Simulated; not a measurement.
# HfB2/AlN/NbN: conductance for both polarities, part 4 of 6

Wanted: the change of resistance of HfB2/AlN/NbN with the barrier's polarity. The lower electrode is HfB2 AlB2(0001), the upper one NbN rock salt(111); the barrier is AlN zinc blende(111) (whole bilayers). In the first transport cell, after relaxation, the nearest pair of electrode and barrier is B–N at 1.61 Å, along the normal, at the lower face and Nb–Al at 3.17 Å, at a slant, at the upper one. All share a net of side 3.15 Å, which strains the lower electrode by +0.0 %, the upper one by +0.8 % and the barrier by +1.2 %, against typed lattice constants near PBE's. The first steps treat the bulk electrodes alone.

PBE DFT, plane waves, PAW files (the session's first sound run).

So far, transmission at the Fermi level (a spin, zone mean): step 5 (T(E) of the junction, polarity N face on the lower …) 0.00277. Also channels of the lower lead: step 5 0.340.

### Step 6. Conductance, polarity N face on the lower electrode, gap between the electrodes 12.69 Å

Level of this step: PBE DFT, plane waves, PAW files; ballistic transmission by layer matching between semi-infinite leads.

The conductance needs T(E) within ten thermal energies of the Fermi level, on steps under 1.5 kT, and a finer mesh (30×30), since the current can rest on few wavevectors.

File input.yaml:

```yaml
crystal:
  lattice:
    - [3.15, 0.0, 0.0]
    - [-1.575, 2.7279800219, 0.0]
    - [0.0, 0.0, 68.5877624131]
  atoms:
    - { symbol: B, position: [0.33333333, 0.66666667, 0.1020590227] }
    - { symbol: B, position: [0.66666667, 0.33333333, 0.1020590227] }
    - { symbol: Hf, position: [0.0, 0.0, 0.1274664751] }
    - { symbol: B, position: [0.33333333, 0.66666667, 0.1528739276] }
    - { symbol: B, position: [0.66666667, 0.33333333, 0.1528739276] }
    - { symbol: Hf, position: [0.0, 0.0, 0.17828138] }
    - { symbol: B, position: [0.33333333, 0.66666667, 0.2036888324] }
    - { symbol: B, position: [0.66666667, 0.33333333, 0.2036888324] }
    - { symbol: Hf, position: [0.0, 0.0, 0.2290962849] }
    - { symbol: B, position: [0.33333333, 0.66666667, 0.2545037373] }
    - { symbol: B, position: [0.66666667, 0.33333333, 0.2545037373] }
    - { symbol: Hf, position: [0.0, 0.0, 0.2799111897] }
    - { symbol: B, position: [0.33333333, 0.66666667, 0.3053186422] }
    - { symbol: B, position: [0.66666667, 0.33333333, 0.3053186422] }
    - { symbol: Hf, position: [0.0, 0.0, 0.3307260946] }
    - { symbol: B, position: [0.33333333, 0.66666667, 0.356133547] }
    - { symbol: B, position: [0.66666667, 0.33333333, 0.356133547] }
    - { symbol: Hf, position: [0.0, 0.0, 0.3815409995] }
    - { symbol: B, position: [0.33333333, 0.66666667, 0.4069484519] }
    - { symbol: B, position: [0.66666667, 0.33333333, 0.4069484519] }
    - { symbol: Hf, position: [0.0, 0.0, 0.4323559044] }
    - { symbol: B, position: [0.33333333, 0.66666667, 0.4591475842] }
    - { symbol: B, position: [0.66666667, 0.33333333, 0.452477621] }
    - { symbol: "N", position: [0.33333333, 0.66666667, 0.4825993134] }
    - { symbol: Al, position: [0.66666667, 0.33333333, 0.4913218796] }
    - { symbol: "N", position: [0.66666667, 0.33333333, 0.5190241037] }
    - { symbol: Al, position: [0.0, 0.0, 0.5282514087] }
    - { symbol: "N", position: [0.0, 0.0, 0.5559560761] }
    - { symbol: Al, position: [0.33333333, 0.66666667, 0.5651558832] }
    - { symbol: "N", position: [0.33333333, 0.66666667, 0.5928941007] }
    - { symbol: Al, position: [0.66666667, 0.33333333, 0.6029398908] }
    - { symbol: Nb, position: [0.0, 0.0, 0.6408126864] }
    - { symbol: "N", position: [0.33333333, 0.66666667, 0.6581803042] }
    - { symbol: Nb, position: [0.66666667, 0.33333333, 0.6766234329] }
    - { symbol: "N", position: [0.0, 0.0, 0.6950665616] }
    - { symbol: Nb, position: [0.33333333, 0.66666667, 0.7135096903] }
    - { symbol: "N", position: [0.66666667, 0.33333333, 0.731952819] }
    - { symbol: Nb, position: [0.0, 0.0, 0.7503959477] }
    - { symbol: "N", position: [0.33333333, 0.66666667, 0.7688390764] }
    - { symbol: Nb, position: [0.66666667, 0.33333333, 0.7872822051] }
    - { symbol: "N", position: [0.0, 0.0, 0.8057253338] }
    - { symbol: Nb, position: [0.33333333, 0.66666667, 0.8241684625] }
    - { symbol: "N", position: [0.66666667, 0.33333333, 0.8426115912] }
    - { symbol: Nb, position: [0.0, 0.0, 0.8610547199] }
    - { symbol: "N", position: [0.33333333, 0.66666667, 0.8794978486] }
    - { symbol: Nb, position: [0.66666667, 0.33333333, 0.8979409773] }
kpoints:
  mp_grid: { grid: [12, 12, 1] }
scf:
  occupations: { method: fermi_dirac, width: 0.1 }
  max_iter: 150
hamiltonian:
  xc: pbe
output:
  transmission:
    kmesh: [30, 30]
    e_range: [-0.26, 0.27]
    de: 0.0375
    leads: [[9, 12], [38, 40]]
```

Launch:

```bash
$ dft run input.yaml --threads 4 --pin off --max-ram 12288MiB --backend cpu --events-out ev --progress --plain --runs-dir out
```

Numbers of over 12 decimals in the logs are rounded to 6 here.

The program printed:

```text
[...]
Crystal: 46 atoms, lattice volume = 589.384 Å³
Basis set: ecut = 420 eV, 11401 PW (Γ)
Bands: 247, of which v1, the nominal top of the filled ones, is band 201 counted from 1 (200 counted from 0)
Symmetry: 6 space group operations
[...]
k-points: 19 of 144 (time reversal used)
[...]
SCF iter   1: F=—  HF=-155377.026868 eV  |F-HF|=—  |Δ(HF+E_count)|=         —  Δρ=9.53e-3  dr2=6.16e1  ethr=1.77e-3  ⟨swp⟩=7.5  Hψ=20966  notcnv=0  defer=102
[...]
SCF iter  11: F=-155376.632053 eV  HF=-155376.632053 eV  |F-HF|=3.20e-8  |Δ(HF+E_count)|=   5.72e-8  Δρ=1.81e-6  dr2=5.15e-8  ethr=2.49e-11  ⟨swp⟩=17.2  Hψ=22092  notcnv=0
SCF 1 converged in 11 iterations: F = -155376.632053 eV  dr2 = 5.15e-8
[...]
transmission: 468 of 4641 steps passed
transmission: 929 of 4641 steps passed
[...]
transmission: 4641 of 4641 steps passed
SCF converged after 11 iterations
Free energy (F): -155376.632053 eV
[...]
Internal energy: -155376.196640 eV  (E = F + TS)
E sigma→0 (E₀):  -155376.414347 eV
Entropy (-TS):   -0.435413 eV (-9.465 meV/atom)
Fermi energy:    13.413908 eV
[...]
--- Band table (eV; the first three rows and the last of 19) ---
  k-point 0: bands = [... 197 lower, 12.9130, 12.9130, 13.3353, 13.3988, 13.3988, 13.4910, 13.5278, 13.5278, ... 42 higher]
  k-point 1: bands = [... 197 lower, 12.8686, 12.9947, 13.0508, 13.1962, 13.2687, 13.3794, 13.5022, 13.5462, ... 42 higher]
  k-point 2: bands = [... 197 lower, 12.7876, 12.8247, 12.8691, 12.9041, 13.1068, 13.2983, 13.4220, 13.5158, ... 42 higher]
  k-point 18: bands = [... 197 lower, 13.1016, 13.1091, 13.4798, 13.6532, 13.6840, 13.7739, 13.7739, 13.9578, ... 42 higher]
--- Transmission ---
  basis      : 73 plane waves across, 51 finite elements along
  points     : 91, standing for a mesh of 30 x 30
  filling    : by the input's occupations and mesh, since the crystals that have channels conduct as metals do. If one of these is a semiconductor, that mesh has misplaced its level
[...]
filled         : 96.2 meV under the level at which it is neutral
    channels       : 3.144444e-1 a spin
    conductance    : 2.9007e14 S/m² at 300 K; may be off by some 0.0 % by where its bands' edges are placed, 20.2 % from the k-mesh, 5.7 % from the distance to neutral
    slowest decay  : 0.0084 /Å at (0.1000, 0.0667)
[...]
filled         : 4.7 meV over the level at which it is neutral
    channels       : 1.808889e0 a spin
[...]
slowest decay  : 0.0065 /Å at (0.2667, 0.1667)
  junction   : crystal 0 to crystal 1, 20.77 to 51.35 Å
    transmission   : 9.837849e-4 a spin
    conductance    : 1.1381e12 S/m² at 300 K (9.2326e11 on every other point, 1.1479e12 on every other energy)
    error estimate : 0.9 % from the energy spacing and 0.0 % from band edges of the leads and from resonances (wavevectors taken as independent; lower de), 45.2 % from the k-mesh, 244.0 % from the steps of its leads' Hamiltonians or their offsets (lay more layers), 224.2 % from the distance to neutral
    resistance     : 8.7661e-1 Ω µm² beyond half of each lead's own
```

Elapsed: 5 min, on 4 threads of Arm Neoverse V1, shared host; peak memory 4.2 GiB.

This step gave:

```yaml
transmission_at_the_fermi_level_a_spin_zone_mean: 9.84e-4
channels_of_the_lower_lead: 0.3144
channels_of_the_upper_lead: 1.809
ballistic_conductance_of_the_lower_lead: 2.90e14 S/m²
ballistic_conductance_of_the_upper_lead: 1.65e15 S/m²
junction_conductance: 1.14e12 S/m²
error_estimates_by_source_in_the_log_s_order: 0.9, 0, 45.2, 244, 224.2 %
resistance_area_product_beyond_the_leads: 0.8766 Ω um²
```

One spin. Table of transmission, zone mean by energy, zero at the Fermi level:

| energy (eV) | transmission, zone mean |
| --- | --- |
| -0.260 | 9.4e-5 |
| -0.223 | 1.9e-4 |
| -0.185 | 2.3e-4 |
| -0.147 | 3.9e-4 |
| -0.110 | 6.2e-4 |
| -0.072 | 6.3e-4 |
| -0.035 | 7.6e-4 |
| 0.003 | 9.8e-4 |
| 0.040 | 0.00139 |
| 0.077 | 0.00491 |
| 0.115 | 0.00939 |
| 0.152 | 0.00714 |
| 0.190 | 0.00174 |
| 0.228 | 7.6e-4 |
| 0.265 | 5.4e-4 |

One spin. Table of open channels, zone mean by energy, zero at the Fermi level:

| energy (eV) | lower lead | upper lead |
| --- | --- | --- |
| -0.260 | 0.188 | 1.82 |
| -0.223 | 0.208 | 1.87 |
| -0.185 | 0.201 | 1.89 |
| -0.147 | 0.228 | 1.91 |
| -0.110 | 0.268 | 1.90 |
| -0.072 | 0.268 | 1.78 |
| -0.035 | 0.308 | 1.83 |
| 0.003 | 0.314 | 1.81 |
| 0.040 | 0.334 | 1.87 |
| 0.077 | 0.328 | 1.82 |
| 0.115 | 0.328 | 1.87 |
| 0.152 | 0.381 | 1.87 |
| 0.190 | 0.421 | 1.89 |
| 0.228 | 0.401 | 1.96 |
| 0.265 | 0.401 | 1.92 |

Transmission over k1 and k2. At 0.0025 eV from the Fermi level; zeros and values more than six decades under the largest are shown at that floor.

log10 of the mean of each cell; the least values stand at a floor. Values, 12 rows by 16 columns:
```
-7.5 -7.5 -7.5 -4.0 -3.7 -3.9 -7.5 -7.5 -7.5 -7.5 -2.4 -2.3 -7.5 -2.8 -2.2 -3.3
-2.2 -7.5 -7.5 -7.5 -6.0 -5.3 -7.5 -7.5 -7.5 -7.5 -2.2 -2.1 -7.5 -7.5 -2.8 -2.2
-3.4 -4.5 -7.5 -7.5 -7.5 -4.9 -4.8 -7.5 -7.5 -7.5 -7.5 -3.4 -7.5 -7.5 -7.5 -7.5
-2.2 -4.5 -5.2 -5.1 -7.5 -7.5 -4.4 -7.5 -7.5 -7.5 -5.0 -5.2 -3.5 -2.1 -2.1 -2.2
-7.5 -7.5 -7.5 -4.8 -4.7 -4.2 -3.4 -3.1 -3.5 -4.0 -4.5 -5.5 -7.5 -7.5 -7.5 -7.5
-7.5 -7.5 -7.5 -7.5 -7.5 -4.5 -3.3 -2.8 -2.9 -3.2 -4.3 -7.5 -7.5 -7.5 -7.5 -7.5
-7.5 -7.5 -7.5 -7.5 -7.5 -7.5 -3.9 -3.0 -2.8 -2.9 -3.5 -4.7 -7.5 -7.5 -7.5 -7.5
-2.0 -2.6 -2.1 -2.6 -6.0 -4.8 -4.4 -4.4 -3.7 -3.5 -4.1 -4.7 -4.7 -5.0 -5.7 -7.5
-3.3 -2.5 -2.6 -3.4 -3.8 -4.1 -7.5 -7.5 -7.5 -4.5 -4.8 -7.5 -7.5 -6.1 -5.6 -3.5
-2.2 -4.4 -7.5 -7.5 -3.6 -2.2 -7.5 -7.5 -7.5 -7.5 -4.7 -5.5 -7.5 -7.5 -7.5 -4.0
-2.5 -2.3 -2.8 -7.5 -2.7 -2.1 -7.5 -7.5 -7.5 -7.5 -5.7 -5.3 -6.4 -7.5 -7.5 -7.5
-7.5 -3.3 -2.1 -2.6 -3.3 -1.9 -7.5 -7.5 -7.5 -7.5 -2.4 -2.6 -3.5 -2.2 -7.5 -7.5
```
Columns: k1 (b1) from -0.5 to 0.467; rows upwards: k2 (b2) from -0.5 to 0.467.

G = 1.1e12 S/m² (1/G = 0.879 Ω µm²). The largest error estimate is 244 %, from the leads' potential steps. In the worse lead the potential repeats within 81 meV, which the program flags as too much for a lead, so G carries that doubt. By hand, Landauer's formula with T at one energy: G = (e²/h) ΣT / A = 3.874e-5 S × 0.00197 / 8.593 Å² = 8.9e11 S/m², with T summed over both spins. The printed value averages T over the Fermi window and is 1.3 times this.

### Step 7. Relaxation, box 36.7 Å, polarity Al face on the lower electrode

This step: PBE DFT, plane waves, PAW files.

System of this step: HfB2/AlN/NbN. The cell holds 18 atoms: 2 Hf, 4 B, 4 Al, 6 N and 2 Nb. Its edges and angles: a = 3.150 Å, b = 3.150 Å, c = 36.726 Å, α = 90.0°, β = 90.0°, γ = 120.0°. Vacuum lies along c.

The new interface needs a relaxation of its own, since bond lengths at the faces set the dipole and the overlap. A short slab in vacuum serves: only the barrier and the layers next to it are taken over, and later cells can add or drop layers in the barrier's middle. The dipole correction removes the field that unlike faces would set up across the vacuum.

File input.yaml:

```yaml
crystal:
  lattice:
    - [3.15, 0.0, 0.0]
    - [-1.575, 2.7279800219, 0.0]
    - [0.0, 0.0, 36.7259188635]
  atoms:
    - { symbol: Hf, position: [0.0, 0.0, 0.217829812] }
    - { symbol: B, position: [0.33333333, 0.66666667, 0.2653439397] }
    - { symbol: B, position: [0.66666667, 0.33333333, 0.2653439397] }
    - { symbol: Hf, position: [0.0, 0.0, 0.3128580674] }
    - { symbol: B, position: [0.33333333, 0.66666667, 0.3603721952] }
    - { symbol: B, position: [0.66666667, 0.33333333, 0.3603721952] }
    - { symbol: Al, position: [0.0, 0.0, 0.3903237943] }
    - { symbol: "N", position: [0.66666667, 0.33333333, 0.4074656735] }
    - { symbol: Al, position: [0.66666667, 0.33333333, 0.4588913109] }
    - { symbol: "N", position: [0.33333333, 0.66666667, 0.4760331901] }
    - { symbol: Al, position: [0.33333333, 0.66666667, 0.5274588276] }
    - { symbol: "N", position: [0.0, 0.0, 0.5446007067] }
    - { symbol: Al, position: [0.0, 0.0, 0.5960263442] }
    - { symbol: "N", position: [0.66666667, 0.33333333, 0.6131682234] }
    - { symbol: Nb, position: [0.66666667, 0.33333333, 0.6785171669] }
    - { symbol: "N", position: [0.0, 0.0, 0.713068174] }
    - { symbol: Nb, position: [0.33333333, 0.66666667, 0.747619181] }
    - { symbol: "N", position: [0.66666667, 0.33333333, 0.782170188] }
kpoints:
  mp_grid: { grid: [8, 8, 1] }
scf:
  occupations: { method: fermi_dirac, width: 0.1 }
  max_iter: 150
hamiltonian:
  xc: pbe
efield:
  axis: 3
  dipole_correction: true
relax:
  f_tol: 0.04
  max_steps: 90
output:
  forces: true
```

The program printed:

```text
[...]
Crystal: 18 atoms, lattice volume = 315.591 Å³
Basis set: ecut = 420 eV, 6075 PW (Γ), exchange–correlation on 48×48×500 points (8 copies of the dense FFT grid, shifted against one another)
Bands: 84, of which v1, the nominal top of the filled ones, is band 66 counted from 1 (65 counted from 0)
Symmetry: 6 space group operations
[...]
k-points: 10 of 64 (time reversal used)
[...]
SCF iter   1: F=—  HF=-45636.532606 eV  |F-HF|=—  |Δ(HF+E_count)|=         —  Δρ=1.50e-2  dr2=5.14e1  ethr=1.77e-3  p=-0.087 e·Å  D=-5.01e-2 V/Å  ΔV_dip=1.84 eV  dr2_dipole=5.18e1  V_vac-E_F(+/−)=7.50/5.68 eV  ⟨swp⟩=8.0  Hψ=4310  notcnv=0  defer=13
[...]
SCF iter   8: F=-45636.116253 eV  HF=-45636.116255 eV  |F-HF|=1.45e-6  |Δ(HF+E_count)|=   2.77e-6  Δρ=2.54e-5  dr2=5.35e-6  ethr=3.03e-8  p=-0.143 e·Å  D=-8.21e-2 V/Å  ΔV_dip=3.01 eV  dr2_dipole=7.16e-9  V_vac-E_F(+/−)=7.61/4.60 eV  ⟨swp⟩=5.0  Hψ=2995  notcnv=0
[...]
SCF 1 converged in 8 iterations: F = -45636.116253 eV  dr2 = 5.35e-6
[...]
relax step   1: F+E_penalty+E_count = -45636.11625340 eV  Δ(F+E_penalty+E_count) = +0.000e0 eV  max|allowed force component| = 5.580e0 eV/Å  Δτ_max = 0.0000 Å  (8 SCF iters, dr2 threshold 4.00e-5 eV, accepted)
[...]
SCF iter   1: F=—  HF=-45638.506449 eV  |F-HF|=—  |Δ(HF+E_count)|=         —  Δρ=1.51e-2  dr2=5.16e0  ethr=3.10e-3  p=-0.143 e·Å  D=-8.21e-2 V/Å  ΔV_dip=3.01 eV  dr2_dipole=5.23e0  V_vac-E_F(+/−)=7.54/4.53 eV  ⟨swp⟩=4.3  Hψ=2211  notcnv=0  defer=30
[...]
SCF iter   8: F=-45638.182126 eV  HF=-45638.182130 eV  |F-HF|=3.56e-6  |Δ(HF+E_count)|=   9.62e-6  Δρ=2.64e-5  dr2=5.33e-6  ethr=7.58e-8  p=-0.077 e·Å  D=-4.41e-2 V/Å  ΔV_dip=1.62 eV  dr2_dipole=5.04e-7  V_vac-E_F(+/−)=6.26/4.64 eV  ⟨swp⟩=3.0  Hψ=3376  notcnv=0
[...]
SCF 2 converged in 8 iterations: F = -45638.182126 eV  dr2 = 5.33e-6
relax step   2: F+E_penalty+E_count = -45638.18212602 eV  Δ(F+E_penalty+E_count) = -2.066e0 eV  max|allowed force component| = 2.577e0 eV/Å  Δτ_max = 0.1944 Å  (8 SCF iters, dr2 threshold 1.00e-4 eV, accepted)
[...]
SCF iter   8: F=-45639.110248 eV  HF=-45639.110261 eV  |F-HF|=1.37e-5  |Δ(HF+E_count)|=   9.47e-6  Δρ=3.97e-5  dr2=8.86e-6  ethr=7.58e-8  p=-0.052 e·Å  D=-2.98e-2 V/Å  ΔV_dip=1.09 eV  dr2_dipole=8.05e-6  V_vac-E_F(+/−)=5.76/4.66 eV  ⟨swp⟩=3.0  Hψ=3599  notcnv=0
SCF 3 converged in 8 iterations: F = -45639.110248 eV  dr2 = 8.86e-6
relax step   3: F+E_penalty+E_count = -45639.11024772 eV  Δ(F+E_penalty+E_count) = -9.281e-1 eV  max|allowed force component| = 2.141e0 eV/Å  Δτ_max = 0.1947 Å  (8 SCF iters, dr2 threshold 1.00e-4 eV, accepted)
[... from here on, the SCF cycles and remarks between the steps are left out ...]
relax step   4: F+E_penalty+E_count = -45639.69151266 eV  Δ(F+E_penalty+E_count) = -5.813e-1 eV  max|allowed force component| = 1.614e0 eV/Å  Δτ_max = 0.2000 Å  (7 SCF iters, dr2 threshold 1.00e-4 eV, accepted)
relax step   5: F+E_penalty+E_count = -45640.10415312 eV  Δ(F+E_penalty+E_count) = -4.126e-1 eV  max|allowed force component| = 8.211e-1 eV/Å  Δτ_max = 0.1945 Å  (6 SCF iters, dr2 threshold 1.00e-4 eV, accepted)
relax step   6: F+E_penalty+E_count = -45640.30023405 eV  Δ(F+E_penalty+E_count) = -1.961e-1 eV  max|allowed force component| = 2.248e-1 eV/Å  Δτ_max = 0.2000 Å  (7 SCF iters, dr2 threshold 1.00e-4 eV, accepted)
relax step   7: F+E_penalty+E_count = -45640.25358826 eV  Δ(F+E_penalty+E_count) = +4.665e-2 eV  max|allowed force component| = 8.977e-1 eV/Å  Δτ_max = 0.1274 Å  (9 SCF iters, dr2 threshold 3.79e-6 eV, rejected (line search))
relax step   8: F+E_penalty+E_count = -45640.31692621 eV  Δ(F+E_penalty+E_count) = -1.669e-2 eV  max|allowed force component| = 6.289e-2 eV/Å  Δτ_max = 0.0634 Å  (10 SCF iters, accepted)
relax step   9: F+E_penalty+E_count = -45640.31777055 eV  Δ(F+E_penalty+E_count) = -8.443e-4 eV  max|allowed force component| = 6.186e-2 eV/Å  Δτ_max = 0.0220 Å  (9 SCF iters, accepted)
relax step  10: F+E_penalty+E_count = -45640.31785320 eV  Δ(F+E_penalty+E_count) = -8.265e-5 eV  max|allowed force component| = 4.975e-2 eV/Å  Δτ_max = 0.0120 Å  (6 SCF iters, accepted)
relax step  11: F+E_penalty+E_count = -45640.31807748 eV  Δ(F+E_penalty+E_count) = -2.243e-4 eV  max|allowed force component| = 7.162e-3 eV/Å  Δτ_max = 0.0078 Å  (4 SCF iters, dr2 threshold 1.60e-6 eV, accepted)
[...]
SCF iter   4: F=-45640.318079 eV  HF=-45640.318079 eV  |F-HF|=5.38e-9  |Δ(HF+E_count)|=   2.59e-8  Δρ=1.74e-6  dr2=1.07e-8  ethr=7.58e-11  p=-0.059 e·Å  D=-3.37e-2 V/Å  ΔV_dip=1.24 eV  dr2_dipole=9.85e-10  V_vac-E_F(+/−)=5.88/4.64 eV  ⟨swp⟩=5.0  Hψ=3128  notcnv=0
[...]
SCF 12 converged in 4 iterations: F = -45640.318079 eV  dr2 = 1.07e-8
relax step  12: F+E_penalty+E_count = -45640.31807921 eV  Δ(F+E_penalty+E_count) = -1.733e-6 eV  max|allowed force component| = 7.158e-3 eV/Å  Δτ_max = 0.0000 Å  (4 SCF iters, accepted)
SCF converged after 4 iterations
Free energy (F): -45640.318079 eV
[...]
Internal energy: -45640.143963 eV  (E = F + TS)
E sigma→0 (E₀):  -45640.231021 eV
Entropy (-TS):   -0.174116 eV (-9.673 meV/atom)
Fermi energy:    6.713870 eV
Dipole field:    D = -0.033668 V/Å  (p = -0.058719 e·Å, saw-weighted, corrected)
Work function:   Φ+ = 5.8746 eV   Φ− = 4.6379 eV
[...]
--- Forces (eV/Å), atoms counted from 1 ---
  atom   1  Hf     0.00000000    -0.00000000     0.00044534
  atom   2  B     -0.00000000     0.00000000     0.00015205
  atom   3  B      0.00000000    -0.00000000    -0.00025228
  atom   4  Hf     0.00000000    -0.00000000     0.00233575
  atom   5  B     -0.00000000     0.00000000     0.00103785
  atom   6  B      0.00000000    -0.00000000     0.00135937
  atom   7  Al     0.00000000    -0.00000000    -0.00576956
  atom   8  N     -0.00000000     0.00000000     0.00653454
  atom   9  Al     0.00000000    -0.00000000    -0.00715761
  atom  10  N     -0.00000000     0.00000000     0.00446957
  atom  11  Al     0.00000000    -0.00000000    -0.00379694
  atom  12  N     -0.00000000     0.00000000     0.00383099
  atom  13  Al     0.00000000    -0.00000000    -0.00417107
  atom  14  N     -0.00000000     0.00000000     0.00339451
  atom  15  Nb    -0.00000000     0.00000000    -0.00224904
  atom  16  N      0.00000000    -0.00000000     0.00066765
  atom  17  Nb    -0.00000000     0.00000000    -0.00171810
  atom  18  N     -0.00000000     0.00000000     0.00089502
  max |Σ_I F_I| component: 8.04e-6 eV/Å
--- Relaxed structure (12 steps of the walk, 11 accepted, 0 SCFs on fresh bases) ---
  F+E_penalty+E_count = -45640.31807921 eV   max|allowed force component| = 7.158e-3 eV/Å
  atoms:
    - { symbol: Hf, position: [-4.21048638357667e-17, 1.4391779952674177e-17, 0.203633] }
    - { symbol: B, position: [0.333333, 0.666667, 0.249459] }
    - { symbol: B, position: [0.666667, 0.333333, 0.249537] }
    - { symbol: Hf, position: [-4.279541571257744e-17, 1.43917799526741e-17, 0.297061] }
    - { symbol: B, position: [0.333333, 0.666667, 0.344093] }
    - { symbol: B, position: [0.666667, 0.333333, 0.343228] }
    - { symbol: Al, position: [-3.210452663474881e-17, 1.4391779952674177e-17, 0.399305] }
    - { symbol: N, position: [0.666667, 0.333333, 0.418336] }
    - { symbol: Al, position: [0.666667, 0.333333, 0.470159] }
    - { symbol: N, position: [0.333333, 0.666667, 0.487358] }
    - { symbol: Al, position: [0.333333, 0.666667, 0.539118] }
    - { symbol: N, position: [-3.0924733776623664e-17, 1.439177995267415e-17, 0.556316] }
    - { symbol: Al, position: [-3.072962676278755e-17, 1.4391779952674115e-17, 0.608194] }
    - { symbol: N, position: [0.666667, 0.333333, 0.624098] }
    - { symbol: Nb, position: [0.666667, 0.333333, 0.681004] }
    - { symbol: N, position: [-3.453984321065111e-17, 1.4391779952673487e-17, 0.716405] }
    - { symbol: Nb, position: [0.333333, 0.666667, 0.752904] }
    - { symbol: N, position: [0.666667, 0.333333, 0.777256] }
```

Elapsed: 81 s, on 4 threads; peak memory 0.98 GiB; 5.3 min of CPU time.

Relaxation path:

| step | energy less that of the first step (eV) | largest force component (eV/Å) |
| --- | --- | --- |
| 1 | 0.0000 | 5.5796 |
| 2 | -2.0659 | 2.5775 |
| 3 | -2.9940 | 2.1413 |
| 4 | -3.5753 | 1.6144 |
| 5 | -3.9879 | 0.8211 |
| 6 | -4.1840 | 0.2248 |
| 7 | -4.1373 | 0.8977 |
| 8 | -4.2007 | 0.0629 |
| 9 | -4.2015 | 0.0619 |
| 10 | -4.2016 | 0.0497 |
| 11 | -4.2018 | 0.0072 |
| 12 | -4.2018 | 0.0072 |

Relaxation step 7 was tried and not accepted.

The run keeps the 6 symmetry operations that it works with, so distortions that break them were not tested.

The atoms that moved most (Å):

| atom | dx | dy | dz | length |
| --- | --- | --- | --- | --- |
| B6 | 0.000 | 0.000 | -0.630 | 0.630 |
| B5 | 0.000 | 0.000 | -0.598 | 0.598 |
| B2 | 0.000 | 0.000 | -0.583 | 0.583 |
| B3 | 0.000 | 0.000 | -0.581 | 0.581 |
| Hf4 | 0.000 | 0.000 | -0.580 | 0.580 |
| Hf1 | 0.000 | 0.000 | -0.521 | 0.521 |
| Al13 | 0.000 | 0.000 | 0.447 | 0.447 |
| N12 | 0.000 | 0.000 | 0.430 | 0.430 |

This step gave:

- free energy: -45640.3181 eV
- Fermi energy: 6.714 eV

The largest force component on a free atom ends at 0.0072 eV/Å. At one or more of this run's solves the program warned of density in the dipole ramp over its bound, where dipole, forces and levels can be off.

(Part 4 of 6 ends here.)

[Logs are printed without paths, hosts, clocks, repeated set-up lines and the standing remarks that a program may print on its own settings, such as how far it seeks lower states.]

[Hosts, paths, dates, database ids (printed as entryN), source tags and the programs' standing remarks are cut or masked in the printed files.]
